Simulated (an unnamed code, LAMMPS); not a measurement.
# Molecular dynamics of a frame of liquid Al2O3 from 2500 K, run at 600 K (95 atoms), part 2 of 3

How do the atoms of a frame of liquid Al2O3 from 2500 K, run at 600 K (95 atoms) move, and what local order do they keep?

unnamed code; Kohn-Sham DFT, PBE, PAW (set soft_2), plane waves.

The cell: 38 Al and 57 O. The starting topology of bonds comes from the classical model. The cell was made at 2500 K but the dynamics is set to 600 K: the trajectory isn't one at 2500 K. Sampling is at Γ alone, for a cell whose shortest periodic width is 10 Å.

So far. Step 3 (Single point at the start): Neighbours are counted within 2.49 Å (O-Al).

### 4. Dynamics started at 600 K

A Langevin thermostat couples each atom to a heat bath, at the price of damped dynamics. The time step is 1.0 fs.

Contents of input.yaml:

```yaml
crystal:
  lattice:
    - [10.4611, 0.0, 0.0]
    - [0.0, 10.4611, 0.0]
    - [0.0, 0.0, 10.4611]
  atoms:
    [... the 95 atom lines of step 3 ...]
kpoints:
  mp_grid: { grid: [1, 1, 1] }
hamiltonian:
  xc: pbe
scf:
  occupations: { method: fermi_dirac, width: 0.025 }
output:
  forces: true
md:
  timestep: 1.0
  n_steps: 400
  ensemble: nvt_langevin
  temperature: 600
  initial_velocities: maxwell_boltzmann
  seed: 9226
```

Command:

```sh
$ dft run input.yaml --threads 4 --pin off --max-ram 8192MiB --backend cpu --events-out ev --progress --plain --runs-dir out
```

Numbers of over 12 decimals in the logs are rounded to 6 here.

Output:

```text
Warning: md: disabling space-group detection — thermal motion breaks the input geometry's symmetry, so no spatial operation reduces the k-mesh or symmetrises the density; time reversal is kept, so that k and −k are solved as one point where they differ and the mesh holds both, and exact exchange and, on two spinor components, a DFT+U term hold to it where the run has them: [...]
[...]
Crystal: 95 atoms, lattice volume = 1144.806 Å³
Basis set: ecut = 420 eV, 22335 PW (Γ), exchange–correlation on 144×144×144 points (8 copies of the dense FFT grid, shifted against one another)
Bands: 323, of which v1, the nominal top of the filled ones, is band 228 counted from 1 (227 counted from 0)
Symmetry: 1 space group operations
k-points: 1
[...]
SCF iter   1: F=—  HF=-52852.587178 eV  |F-HF|=—  |Δ(HF+E_count)|=         —  Δρ=3.91e-3  dr2=2.82e-1  ethr=1.77e-3  ⟨swp⟩=6.0  Hψ=1449  notcnv=0  defer=39
[...]
SCF iter  10: F=-52852.539429 eV  HF=-52852.539429 eV  |F-HF|=6.05e-9  |Δ(HF+E_count)|=   4.73e-8  Δρ=2.18e-6  dr2=4.91e-8  ethr=2.08e-11  ⟨swp⟩=4.0  Hψ=954  notcnv=0
SCF 1 converged in 10 iterations: F = -52852.539429 eV  dr2 = 4.91e-8
[...]
md step     0: t =     0.00 fs  T =   593.7 K  F+E_penalty+E_count = -52852.53942922 eV  E_kin = 7.290264 eV  (10 SCF iters)
[... from here on, the SCF cycles and remarks between the steps are left out ...]
md step     1: t =     1.00 fs  T =   651.2 K  F+E_penalty+E_count = -52853.31185607 eV  E_kin = 7.996190 eV  (9 SCF iters)
md step     2: t =     2.00 fs  T =   752.3 K  F+E_penalty+E_count = -52854.68881206 eV  E_kin = 9.237514 eV  (8 SCF iters)
md step     3: t =     3.00 fs  T =   887.8 K  F+E_penalty+E_count = -52856.51126655 eV  E_kin = 10.901405 eV  (9 SCF iters)
md step     4: t =     4.00 fs  T =  1052.9 K  F+E_penalty+E_count = -52858.60059457 eV  E_kin = 12.929139 eV  (9 SCF iters)
md step     5: t =     5.00 fs  T =  1225.3 K  F+E_penalty+E_count = -52860.75168075 eV  E_kin = 15.046876 eV  (6 SCF iters)
md step     6: t =     6.00 fs  T =  1374.6 K  F+E_penalty+E_count = -52862.78961308 eV  E_kin = 16.879707 eV  (6 SCF iters)
md step     7: t =     7.00 fs  T =  1509.3 K  F+E_penalty+E_count = -52864.58928996 eV  E_kin = 18.533880 eV  (7 SCF iters)
md step     8: t =     8.00 fs  T =  1634.5 K  F+E_penalty+E_count = -52866.06453133 eV  E_kin = 20.071399 eV  (6 SCF iters)
md step     9: t =     9.00 fs  T =  1709.7 K  F+E_penalty+E_count = -52867.18686293 eV  E_kin = 20.994213 eV  (7 SCF iters)
md step    10: t =    10.00 fs  T =  1761.9 K  F+E_penalty+E_count = -52867.96606082 eV  E_kin = 21.635156 eV  (9 SCF iters)
md step    11: t =    11.00 fs  T =  1784.0 K  F+E_penalty+E_count = -52868.42903570 eV  E_kin = 21.906748 eV  (6 SCF iters)
md step    12: t =    12.00 fs  T =  1766.5 K  F+E_penalty+E_count = -52868.64542038 eV  E_kin = 21.691639 eV  (6 SCF iters)
md step    13: t =    13.00 fs  T =  1754.0 K  F+E_penalty+E_count = -52868.69503297 eV  E_kin = 21.538955 eV  (6 SCF iters)
md step    14: t =    14.00 fs  T =  1763.3 K  F+E_penalty+E_count = -52868.63803482 eV  E_kin = 21.652238 eV  (7 SCF iters)
md step    15: t =    15.00 fs  T =  1738.4 K  F+E_penalty+E_count = -52868.51724194 eV  E_kin = 21.347438 eV  (6 SCF iters)
md step    16: t =    16.00 fs  T =  1709.2 K  F+E_penalty+E_count = -52868.37008754 eV  E_kin = 20.988375 eV  (6 SCF iters)
md step    17: t =    17.00 fs  T =  1675.2 K  F+E_penalty+E_count = -52868.24026589 eV  E_kin = 20.570658 eV  (6 SCF iters)
md step    18: t =    18.00 fs  T =  1648.5 K  F+E_penalty+E_count = -52868.15253636 eV  E_kin = 20.243492 eV  (6 SCF iters)
md step    19: t =    19.00 fs  T =  1623.7 K  F+E_penalty+E_count = -52868.05436495 eV  E_kin = 19.938692 eV  (6 SCF iters)
md step    20: t =    20.00 fs  T =  1573.7 K  F+E_penalty+E_count = -52867.89839168 eV  E_kin = 19.324766 eV  (9 SCF iters)
md step    21: t =    21.00 fs  T =  1548.2 K  F+E_penalty+E_count = -52867.71105138 eV  E_kin = 19.011627 eV  (7 SCF iters)
md step    22: t =    22.00 fs  T =  1516.6 K  F+E_penalty+E_count = -52867.53080749 eV  E_kin = 18.623591 eV  (6 SCF iters)
md step    23: t =    23.00 fs  T =  1467.0 K  F+E_penalty+E_count = -52867.38065244 eV  E_kin = 18.013982 eV  (6 SCF iters)
[...]
md step   393: t =   393.00 fs  T =   757.4 K  F+E_penalty+E_count = -52883.06033666 eV  E_kin = 9.300189 eV  (6 SCF iters)
md step   394: t =   394.00 fs  T =   770.0 K  F+E_penalty+E_count = -52882.99145226 eV  E_kin = 9.454931 eV  (6 SCF iters)
md step   395: t =   395.00 fs  T =   742.6 K  F+E_penalty+E_count = -52882.92177944 eV  E_kin = 9.118845 eV  (6 SCF iters)
md step   396: t =   396.00 fs  T =   726.8 K  F+E_penalty+E_count = -52882.86581591 eV  E_kin = 8.924403 eV  (6 SCF iters)
md step   397: t =   397.00 fs  T =   724.0 K  F+E_penalty+E_count = -52882.83260965 eV  E_kin = 8.890240 eV  (6 SCF iters)
md step   398: t =   398.00 fs  T =   716.4 K  F+E_penalty+E_count = -52882.82015458 eV  E_kin = 8.797783 eV  (6 SCF iters)
md step   399: t =   399.00 fs  T =   707.8 K  F+E_penalty+E_count = -52882.83081001 eV  E_kin = 8.691617 eV  (6 SCF iters)
md step   400: t =   400.00 fs  T =   703.7 K  F+E_penalty+E_count = -52882.84901405 eV  E_kin = 8.641735 eV  (8 SCF iters)
SCF converged after 8 iterations
Free energy (F): -52882.849014 eV
[...]
Internal energy: -52882.849014 eV  (E = F + TS)
E sigma→0 (E₀):  -52882.849014 eV
Fermi energy:    5.888796 eV
[...]
--- Forces (eV/Å), atoms counted from 1 ---
  atom   1  Al    -1.39481555     1.43884686     1.28708519
  atom   2  Al    -0.20899015     0.06851879     0.74921982
  atom   3  Al    -0.59998789     0.96061693     0.01509101
  atom   4  Al    -0.69748385    -0.56375878     0.15896511
  atom   5  Al     0.07891023     0.81684947    -0.29271826
  atom   6  Al     1.37792337     0.41016544     0.68565628
  atom   7  Al    -0.83450096     0.75242038    -0.01691633
  atom   8  Al    -0.35926138    -1.29675547    -0.28161099
  atom   9  Al    -0.21022368     1.72111339     1.24175887
  atom  10  Al     1.15606662    -0.11289869     0.55573983
  atom  11  Al    -0.41083601     0.86149370    -0.68263702
  atom  12  Al     0.76436112     0.29115434     1.72834005
  atom  13  Al    -1.64091465    -2.18231636     0.85956471
  atom  14  Al    -2.23907791    -0.84938485     0.88472732
[...]
atom  94  O      0.36193582    -0.76634328     0.87872175
  atom  95  O      1.01971575    -0.29549692    -2.03774784
  max |Σ_I F_I| component: 1.14e-4 eV/Å
--- MD trajectory: 400 steps, t = 0.0 → 400.0 fs ---
  final state: T = 703.7 K   F+E_penalty+E_count = -52882.84901405 eV   E_kin = 8.641735 eV
```

Run time: 43 min. Hardware: 4 threads of Arm Neoverse V1, shared host; peak memory 1.4 GiB.

The program notes that it switched symmetry off.

The trajectory, sampled:

```csv
time (fs),T (K),potential (meV/atom)
0.0,594,0.0
27.0,1378,-158.2
53.0,1375,-202.8
80.0,1180,-217.2
107.0,986,-233.9
133.0,855,-251.1
160.0,883,-278.3
187.0,785,-290.2
213.0,739,-289.0
240.0,760,-296.6
267.0,687,-295.9
293.0,719,-305.6
320.0,660,-305.4
347.0,612,-304.6
373.0,645,-304.1
400.0,704,-319.0
```

Mean square displacement from the first frame to the last: Al 0.30 Å², O 0.34 Å².

Mean square displacement against time lag:

```csv
time lag (fs),Al (Å²),O (Å²)
1.0,8.4e-5,1.4e-4
9.0,0.00640,0.0107
17.0,0.0197,0.0318
25.0,0.0345,0.0536
34.0,0.0492,0.0732
42.0,0.0603,0.0871
50.0,0.0707,0.0996
59.0,0.0820,0.113
67.0,0.0915,0.123
75.0,0.0998,0.132
83.0,0.106,0.139
92.0,0.112,0.146
100.0,0.116,0.150
108.0,0.119,0.154
117.0,0.123,0.157
125.0,0.126,0.160
133.0,0.128,0.164
141.0,0.131,0.169
150.0,0.133,0.173
158.0,0.136,0.176
166.0,0.140,0.179
175.0,0.144,0.182
183.0,0.148,0.186
191.0,0.151,0.189
200.0,0.154,0.193
```

Over the second half of 400 fs the temperature averages 714 K with swings of 51 K r.m.s. From first frame to last O has the largest mean square displacement, 0.34 Å² at the end; the farthest move is 1.34 Å. The mean temperature of 714 K lies well off the 600 K of the input, so the thermostat hasn't yet brought the run to equilibrium. The count of bonds goes from 159 in the first frame to 166 in the last, by one set of cutoffs: 6 pairs passed out of them and 13 came within. The run spans 0.40 ps, too short for its means to be equilibrium values.

### 5. Structure statistics late in the run

The g(r) is a mean over the second half; what follows it is taken at the last frame.

Bonds before and after, by the cutoffs listed below:

```csv
pair,bonds before,bonds after,mean before (Å),mean after (Å),spread before (Å),spread after (Å)
O-Al,159,166,1.856,1.863,0.212,0.138
```

Density 2.81 g/cm³, 12.05 Å³ an atom.

Mean of 14 frames. Pair distribution functions g(r), in bins of 0.2 Å:

```csv
r (Å),total,O-O,O-Al,Al-Al
1.50,0.01,0.00,0.02,0.00
1.70,2.04,0.00,4.25,0.00
1.90,2.37,0.00,4.94,0.00
2.10,0.37,0.00,0.76,0.00
2.30,0.16,0.22,0.17,0.00
2.50,0.45,1.02,0.12,0.16
2.70,0.90,1.88,0.18,0.83
2.90,1.41,2.67,0.31,1.86
3.10,1.40,2.06,0.49,2.65
3.30,1.12,1.09,0.77,2.25
3.50,0.96,0.78,1.04,1.11
3.70,0.86,0.66,1.12,0.52
3.90,0.83,0.50,1.23,0.39
4.10,1.00,0.55,1.48,0.57
4.30,1.07,0.60,1.54,0.71
4.50,1.09,0.76,1.43,0.84
4.70,1.03,0.94,1.14,0.92
4.90,0.97,1.17,0.77,1.12
5.10,0.93,1.25,0.63,1.12
```

Bonds by pair of elements; cutoffs follow the first minimum of g(r), held within bounds set by covalent radii, and pairs that aren't listed don't count as bonded:

```csv
pair A-B,cutoff (Å),bonds,mean length (Å),spread (Å),shortest (Å),B about A,A about B
O-Al,2.49,166,1.86,0.138,1.63,2.91,4.37
```

How many atoms have how many bonded neighbours:

```csv
element,mean,2,3,4,5,6
Al,4.37,0,0,25,12,1
O,2.91,9,44,4,0,0
```

Bond angles (no mean is given where the spread exceeds 20°):

```csv
angle,count,mean (°),spread (°)
O-Al-O,285,-,-
Al-O-Al,165,116,18.1
```

Oxygen atoms by the number of network formers (Si, P, Ge, B, Al, As, Ga) bound to them:

```csv
network formers bound to O,O atoms,per cent
0,0,0
1,0,0
2,9,15.8
3,44,77.2
4,4,7
```

Network units: each former by its oxygen neighbours and how many of them bridge to another former:

```csv
former,O neighbours,bridging O,atoms
Al,4,4,25
Al,5,5,12
Al,6,6,1
```

Bond length by coordination (bonds to H left out):

```csv
element,coordination,atoms,mean bond length (Å)
Al,4,25,1.81
Al,5,12,1.92
Al,6,1,2.10
O,2,9,1.72
O,3,44,1.86
O,4,4,2.00
```

Rings of the network by King's shortest-path rule, up to 12 atoms, one path for each pair of neighbours; H, halogens, alkali and alkaline-earth atoms are left out, and the last column divides by all other atoms, bonded or not:

```csv
ring size (atoms),rings,per network atom
4,22,0.232
6,47,0.495
8,66,0.695
10,28,0.295
12,5,0.053
```

First main peaks of g(r), for some of the pairs, lie near 2.9 Å (O-O), 1.8 Å (O-Al) and 3.1 Å (Al-Al). Counting bonds as in the table, 66 % of Al atoms have 4 and 77 % of O atoms have 3 bonded neighbours. 16 % of the oxygens bridge two formers (Al) and 0 % are non-bridging; 77 % join three; 7 % join four. The commonest Al unit has 4 oxygens, 4 of them shared with other formers (25 of 38 atoms). Bonds at O atoms with 2 neighbours average 1.72 Å, against 2.00 Å at those with 4. Rings of 8 atoms are the most common (39 % of those counted); sizes run from 4 to 12, where the search stops.

(Part 2 of 3 ends here.)

[Logs are printed without paths, hosts, clocks, repeated set-up lines and the standing remarks that a program may print on its own settings, such as how far it seeks lower states.]

[Hosts, paths, dates, database ids (printed as entryN), source tags and the programs' standing remarks are cut or masked in the printed files.]
